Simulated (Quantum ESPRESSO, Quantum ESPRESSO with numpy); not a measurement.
# Carriers in Sr2SeS (invented, CuAu-ordered zincblende type), part 2 of 2

Aim: where do the bands of Sr2SeS (invented, CuAu-ordered zincblende type) have their extrema, how heavy are electrons and holes, and what Seebeck coefficient follows?

Quantum ESPRESSO 7.5; DFT LDA, scalar-relativistic, plane waves, GBRV ultrasoft pseudopotentials.

So far. Step 6 (Bands along a path): On this path the gap is direct, 2.60 eV, with the valence top at Γ and the conduction bottom at Γ. Step 7 (Curvature at the band edges): The refined gap is 2.596 eV, within a few meV of the value on the ground-state mesh.

## Step 8: Boltzmann transport at constant relaxation time

The bands are interpolated by star functions and summed on a fine mesh. With rigid bands and one relaxation time τ, the Seebeck coefficient is free of τ and the conductivities scale with it.

This step: DFT LDA, scalar-relativistic, plane waves, GBRV ultrasoft pseudopotentials (Quantum ESPRESSO with numpy post-processing).

This step gave:

```
hole density-of-states mass at 300 K     : 10.4 m_e, all valleys
electron density-of-states mass at 300 K : 0.338 m_e, all valleys; rough where light
gap used                                 : 2.596 eV
```

Rigid bands, constant relaxation time; rows that the mesh does not resolve are left out; y agrees with x. Transport, by row, the first 40 of 48 rows:

| T (K) | doping (cm^-3, + holes) | mu - E_VBM (eV) | S x (uV/K) | S z (uV/K) | sigma/tau x (1/(Ω m s)) | sigma/tau z (1/(Ω m s)) | kappa_e/tau x (W/(m K s)) | kappa_e/tau z (W/(m K s)) | S² sigma/tau x (W/(m K² s)) | S² sigma/tau z (W/(m K² s)) | R_H, B along z (cm³/C) | Lorenz number (1e-8 V²/K²) | conductivity mass (m_e) | minority/majority carriers | mean S with tau ~ 1/DOS (uV/K) |
| --- | --- | --- | --- | --- | --- | --- | --- | --- | --- | --- | --- | --- | --- | --- | --- |
| 300 | -1.00e21 | 3.281 | -25.8 | -26.4 | 2.92e19 | 4.92e19 | 2.37e14 | 3.80e14 | 1.95e10 | 3.44e10 | -0.00668 | 2.64 | 0.785 | 6.30e-56 | 69.2 |
| 300 | -3.00e20 | 3.022 | -19.6 | -26.4 | 1.72e19 | 2.16e19 | 1.22e14 | 1.57e14 | 6.61e9 | 1.50e10 | -0.0209 | 2.39 | 0.454 | 4.70e-51 | -2.7 |
| 300 | -1.00e20 | 2.815 | -46.2 | -48.8 | 7.18e18 | 7.86e18 | 4.98e13 | 5.56e13 | 1.53e10 | 1.87e10 | -0.0625 | 2.33 | 0.38 | 4.30e-47 | -25.6 |
| 300 | -3.00e19 | 2.693 | -97.9 | -97.4 | 2.31e18 | 2.51e18 | 1.48e13 | 1.62e13 | 2.22e10 | 2.38e10 | -0.208 | 2.15 | 0.355 | 1.60e-44 | -67.6 |
| 300 | -1.00e19 | 2.632 | -168.9 | -167.5 | 7.86e17 | 8.61e17 | 4.66e12 | 5.11e12 | 2.24e10 | 2.41e10 | -0.625 | 1.98 | 0.347 | 5.10e-43 | -128.2 |
| 300 | -3.00e18 | 2.589 | -262.6 | -260.6 | 2.37e17 | 2.61e17 | 1.35e12 | 1.48e12 | 1.64e10 | 1.77e10 | -2.08 | 1.89 | 0.345 | 9.10e-42 | -215.9 |
| 300 | -1.00e18 | 2.557 | -354.1 | -351.9 | 7.92e16 | 8.75e16 | 4.43e11 | 4.87e11 | 9.93e9 | 1.08e10 | -6.25 | 1.86 | 0.344 | 9.40e-41 | -305.4 |
| 300 | -1.00e17 | 2.496 | -551 | -548.9 | 7.93e15 | 8.77e15 | 4.40e10 | 4.84e10 | 2.41e9 | 2.64e9 | -62.5 | 1.85 | 0.343 | 1.00e-38 | -501.3 |
| 300 | 1.00e17 | 0.2337 | 1002 | 1014 | 4.40e14 | 5.23e14 | 2.39e9 | 2.14e9 | 4.42e8 | 5.37e8 | 179 | 1.64 | 6.03 | 1.00e-38 | 919 |
| 300 | 1.00e18 | 0.1742 | 804 | 815 | 4.40e15 | 5.23e15 | 2.39e10 | 2.14e10 | 2.84e9 | 3.48e9 | 17.9 | 1.64 | 6.03 | 1.00e-40 | 720.6 |
| 300 | 3.00e18 | 0.1457 | 709.4 | 720.4 | 1.32e16 | 1.57e16 | 7.16e10 | 6.41e10 | 6.63e9 | 8.14e9 | 5.97 | 1.64 | 6.03 | 1.10e-41 | 626 |
| 300 | 1.00e19 | 0.1146 | 605.8 | 616.7 | 4.39e16 | 5.23e16 | 2.39e11 | 2.13e11 | 1.61e10 | 1.99e10 | 1.79 | 1.64 | 6.03 | 1.00e-42 | 522.5 |
| 300 | 3.00e19 | 0.086 | 511.5 | 522.3 | 1.31e17 | 1.57e17 | 7.14e11 | 6.38e11 | 3.44e10 | 4.27e10 | 0.598 | 1.64 | 6.05 | 1.10e-43 | 428.6 |
| 300 | 1.00e20 | 0.0544 | 409 | 419.4 | 4.34e17 | 5.20e17 | 2.37e12 | 2.10e12 | 7.27e10 | 9.15e10 | 0.181 | 1.64 | 6.09 | 9.90e-45 | 327.4 |
| 300 | 3.00e20 | 0.0248 | 317.9 | 326.9 | 1.27e18 | 1.54e18 | 6.98e12 | 6.11e12 | 1.29e11 | 1.65e11 | 0.0611 | 1.63 | 6.2 | 1.00e-45 | 239.9 |
| 300 | 1.00e21 | -0.0106 | 224.6 | 228.2 | 3.97e18 | 4.99e18 | 2.22e13 | 1.86e13 | 2.00e11 | 2.60e11 | 0.0192 | 1.62 | 6.53 | 8.00e-47 | 159.1 |
| 600 | -1.00e21 | 3.253 | -51.5 | -54.8 | 2.95e19 | 4.76e19 | 5.38e14 | 7.87e14 | 7.82e10 | 1.43e11 | -0.00674 | 2.91 | 0.792 | 1.40e-27 | 71.6 |
| 600 | -3.00e20 | 3.011 | -41.3 | -55.3 | 1.65e19 | 2.11e19 | 2.29e14 | 3.08e14 | 2.81e10 | 6.47e10 | -0.0214 | 2.36 | 0.469 | 5.10e-25 | -5.5 |
| 600 | -1.00e20 | 2.804 | -87.7 | -94.6 | 6.93e18 | 7.75e18 | 8.62e13 | 1.03e14 | 5.32e10 | 6.94e10 | -0.063 | 2.13 | 0.391 | 8.30e-23 | -52.2 |
| 600 | -3.00e19 | 2.67 | -164.4 | -167 | 2.23e18 | 2.44e18 | 2.56e13 | 2.96e13 | 6.03e10 | 6.81e10 | -0.209 | 1.95 | 0.367 | 3.70e-21 | -122.5 |
| 600 | -1.00e19 | 2.59 | -249.2 | -250.6 | 7.58e17 | 8.29e17 | 8.32e12 | 9.57e12 | 4.71e10 | 5.21e10 | -0.627 | 1.86 | 0.36 | 5.20e-20 | -202.8 |
| 600 | -3.00e18 | 2.519 | -349.3 | -350.1 | 2.29e17 | 2.51e17 | 2.47e12 | 2.83e12 | 2.79e10 | 3.07e10 | -2.09 | 1.83 | 0.358 | 6.90e-19 | -300.7 |
| 600 | -1.00e18 | 2.46 | -442.8 | -443.6 | 7.64e16 | 8.37e16 | 8.19e11 | 9.39e11 | 1.50e10 | 1.65e10 | -6.27 | 1.82 | 0.357 | 6.50e-18 | -393.6 |
| 600 | -1.00e17 | 2.34 | -640.8 | -641.4 | 7.65e15 | 8.38e15 | 8.18e10 | 9.37e10 | 3.14e9 | 3.45e9 | -62.7 | 1.81 | 0.357 | 6.60e-16 | -591.2 |
| 600 | 1.00e17 | 0.5325 | 1091 | 1066 | 3.53e14 | 3.88e14 | 2.86e9 | 2.26e9 | 4.20e8 | 4.41e8 | 198 | 1.22 | 7.73 | 6.60e-16 | 1054 |
| 600 | 1.00e18 | 0.4134 | 892.3 | 867.2 | 3.53e15 | 3.88e15 | 2.86e10 | 2.26e10 | 2.81e9 | 2.92e9 | 19.8 | 1.22 | 7.73 | 6.60e-18 | 855.6 |
| 600 | 3.00e18 | 0.3566 | 797.6 | 772.6 | 1.06e16 | 1.16e16 | 8.59e10 | 6.78e10 | 6.73e9 | 6.95e9 | 6.59 | 1.22 | 7.73 | 7.40e-19 | 761 |
| 600 | 1.00e19 | 0.2943 | 693.9 | 668.8 | 3.53e16 | 3.88e16 | 2.86e11 | 2.26e11 | 1.70e10 | 1.74e10 | 1.98 | 1.22 | 7.73 | 6.60e-20 | 657.3 |
| 600 | 3.00e19 | 0.2374 | 599.3 | 574.1 | 1.06e17 | 1.16e17 | 8.58e11 | 6.78e11 | 3.80e10 | 3.83e10 | 0.659 | 1.22 | 7.74 | 7.30e-21 | 562.9 |
| 600 | 1.00e20 | 0.1748 | 495.7 | 470.3 | 3.52e17 | 3.87e17 | 2.86e12 | 2.26e12 | 8.65e10 | 8.56e10 | 0.198 | 1.22 | 7.75 | 6.60e-22 | 459.8 |
| 600 | 3.00e20 | 0.117 | 401.6 | 375.6 | 1.05e18 | 1.15e18 | 8.54e12 | 6.79e12 | 1.70e11 | 1.63e11 | 0.066 | 1.22 | 7.79 | 7.20e-23 | 367.2 |
| 600 | 1.00e21 | 0.0513 | 299.4 | 271.4 | 3.46e18 | 3.75e18 | 2.82e13 | 2.27e13 | 3.10e11 | 2.77e11 | 0.0199 | 1.24 | 7.93 | 6.00e-24 | 270 |
| 900 | -1.00e21 | 3.215 | -78.9 | -82.2 | 2.95e19 | 4.55e19 | 8.50e14 | 1.15e15 | 1.83e11 | 3.07e11 | -0.00687 | 3.03 | 0.81 | 5.30e-18 | 56.6 |
| 900 | -3.00e20 | 2.982 | -71.7 | -89.3 | 1.53e19 | 1.99e19 | 3.39e14 | 4.59e14 | 7.87e10 | 1.59e11 | -0.0225 | 2.5 | 0.502 | 3.60e-16 | -13.2 |
| 900 | -1.00e20 | 2.781 | -124.2 | -136.4 | 6.49e18 | 7.50e18 | 1.17e14 | 1.51e14 | 1.00e11 | 1.40e11 | -0.0645 | 2.09 | 0.413 | 1.40e-14 | -76.9 |
| 900 | -3.00e19 | 2.631 | -210.3 | -218.5 | 2.10e18 | 2.36e18 | 3.45e13 | 4.36e13 | 9.29e10 | 1.12e11 | -0.212 | 1.91 | 0.387 | 3.30e-13 | -161.3 |
| 900 | -1.00e19 | 2.528 | -299.3 | -306.1 | 7.15e17 | 7.97e17 | 1.14e13 | 1.43e13 | 6.41e10 | 7.47e10 | -0.635 | 1.85 | 0.38 | 3.70e-12 | -248.6 |
| 900 | -3.00e18 | 2.428 | -400.9 | -407.3 | 2.16e17 | 2.40e17 | 3.40e12 | 4.25e12 | 3.47e10 | 3.99e10 | -2.12 | 1.82 | 0.377 | 4.50e-11 | -349.5 |
| 900 | -1.00e18 | 2.341 | -495 | -501.3 | 7.22e16 | 8.02e16 | 1.13e12 | 1.41e12 | 1.77e10 | 2.02e10 | -6.35 | 1.82 | 0.376 | 4.20e-10 | -443.3 |
| 900 | -1.00e17 | 2.161 | -693.2 | -699.3 | 7.22e15 | 8.03e15 | 1.13e11 | 1.41e11 | 3.47e9 | 3.93e9 | -63.5 | 1.81 | 0.376 | 4.20e-8 | -641.3 |

Mean of the diagonal. Table of Seebeck coefficient by p-type doping:

| p-type doping (cm^-3) | 300 K (μV/K) | 600 K (μV/K) | 900 K (μV/K) |
| --- | --- | --- | --- |
| 1.0e17 | 1006 | 1082 | 1112 |
| 1.0e18 | 808 | 884 | 913 |
| 3.0e18 | 713 | 789 | 819 |
| 1.0e19 | 609 | 686 | 715 |
| 3.0e19 | 515 | 591 | 620 |
| 1.0e20 | 412 | 487 | 516 |
| 3.0e20 | 321 | 393 | 422 |
| 1.0e21 | 226 | 290 | 318 |

The density of states has structure finer than the step of the table below, so its rows give means over 0.1 eV, whole bins alone (the curve runs from -1.5 to 4.08 eV). Peaks (eV: height): -1.04: 15.5, -0.32: 18.2, -0.08: 19.6.

Table of density of states by energy, zero at the valence-band maximum; means over each step:

| energy (eV) | density of states (states/eV/cell) |
| --- | --- |
| -1.4 | 0.537 |
| -1.3 | 2.62 |
| -1.2 | 4.99 |
| -1.1 | 12.4 |
| -1.0 | 11.0 |
| -0.9 | 6.82 |
| -0.8 | 1.07 |
| -0.7 | 3.89 |
| -0.6 | 7.13 |
| -0.5 | 11.4 |
| -0.4 | 13.1 |
| -0.3 | 14.4 |
| -0.2 | 11.6 |
| -0.1 | 16.5 |
| 0.0 | 2.55 |
| 0.1 | 0 |
| 0.2 | 0 |
| 0.3 | 0 |
| 0.4 | 0 |
| 0.5 | 0 |
| 0.6 | 0 |
| 0.7 | 0 |
| 0.8 | 0 |
| 0.9 | 0 |
| 1.0 | 0 |
| 1.1 | 0 |
| 1.2 | 0 |
| 1.3 | 0 |
| 1.4 | 0 |
| 1.5 | 0 |
| 1.6 | 0 |
| 1.7 | 0 |
| 1.8 | 0 |
| 1.9 | 0 |
| 2.0 | 0 |
| 2.1 | 0 |
| 2.2 | 0 |
| 2.3 | 0 |
| 2.4 | 0 |
| 2.5 | 0 |
| 2.6 | 0.0164 |
| 2.7 | 0.0653 |
| 2.8 | 0.0991 |
| 2.9 | 0.134 |
| 3.0 | 0.170 |
| 3.1 | 0.227 |
| 3.2 | 0.352 |
| 3.3 | 1.28 |
| 3.4 | 2.49 |
| 3.5 | 3.10 |
| 3.6 | 3.12 |
| 3.7 | 3.00 |
| 3.8 | 2.90 |
| 3.9 | 2.86 |
| 4.0 | 2.94 |

Settings: bands on 12×12×10 points, 1094 star functions (5 a point), sums on 72×72×50; no shift of the gap.

The thermal density-of-states mass of electrons, 0.34 mₑ, agrees with 0.33 mₑ from the curvature and the valley count.

## Step 9: What came out

```json
{
 "gap": "2.596 eV, direct",
 "valence-band maximum": "Γ",
 "conduction-band minimum": "Γ",
 "electron masses (mₑ)": "0.313, 0.336, 0.336",
 "hole masses along [100], from the top branch down (mₑ)": "10.2, 0.809",
 "hole masses along [001], from the top branch down (mₑ)": "3.28, 3.28",
 "Seebeck coefficient at 300 K, n-type 1e19 cm⁻³ (x, y, z)": "-169, -169, -168 µV/K",
 "Seebeck coefficient at 300 K, p-type 1e19 cm⁻³ (x, y, z)": "606, 606, 617 µV/K"
}
```

**Reading.** Sr2SeS (invented, CuAu-ordered zincblende type) has a direct gap of 2.60 eV at this level, from Γ to Γ, with conductivity masses of 0.33 mₑ (from the curvature) for electrons and 6.0 mₑ (thermal average) for holes. The conduction valley is nearly isotropic. The valence top is 2-fold degenerate, so holes have several branches whose masses depend on direction. At 1e20 cm⁻³ and 300 K the power factor over τ is larger for holes, by a factor of 4.8; equal relaxation times are assumed, which favours heavy bands. Between 1e17 and 1e18 cm⁻³ the Seebeck coefficient of holes falls by 198 µV/K, the (k/e) ln 10 = 198 µV/K a decade of a non-degenerate gas. Holes this heavy tend to trap themselves as small polarons, for which band transport fails. Semilocal functionals usually give gaps that are too small, and light masses that are too light along with them. Spin–orbit coupling is left out, which can shift and split bands of the heavier elements. The structure was built on a prototype and is not known to exist; its stability against other structures was not tested.

Measured cost of this study's runs, whether or not they are used above (Quantum ESPRESSO's pw.x, LDA, Sr2SeS, 4 atoms, cutoff 40 Ry), all on 4 MPI ranks of Arm Neoverse V1, shared host:

| run | k-mesh | dense mesh | runs | wall time |
| --- | --- | --- | --- | --- |
| SCF | 4×4×4 | – | 1 | 15 s |
| cell relaxation | 6×6×4 | – | 1 | 3.8 min |
| SCF | 6×6×4 | – | 1 | 28 s |
| states at fixed density | 12×12×10 | 12×12×10 | 1 | 98 s |
| bands at fixed density | – | – | 2 | 42 s to 2 min each |

Each time is that of one step. Some steps read the files of earlier runs, which need not all be listed here.

[Launcher and loader lines and one remark on files are left out of these logs.]

[Logs are printed without paths, hosts, clocks, repeated set-up lines and the standing remarks that a program may print on its own settings, such as how far it seeks lower states.]

[Hosts, paths, dates, database ids (printed as entryN), source tags and the programs' standing remarks are cut or masked in the printed files.]
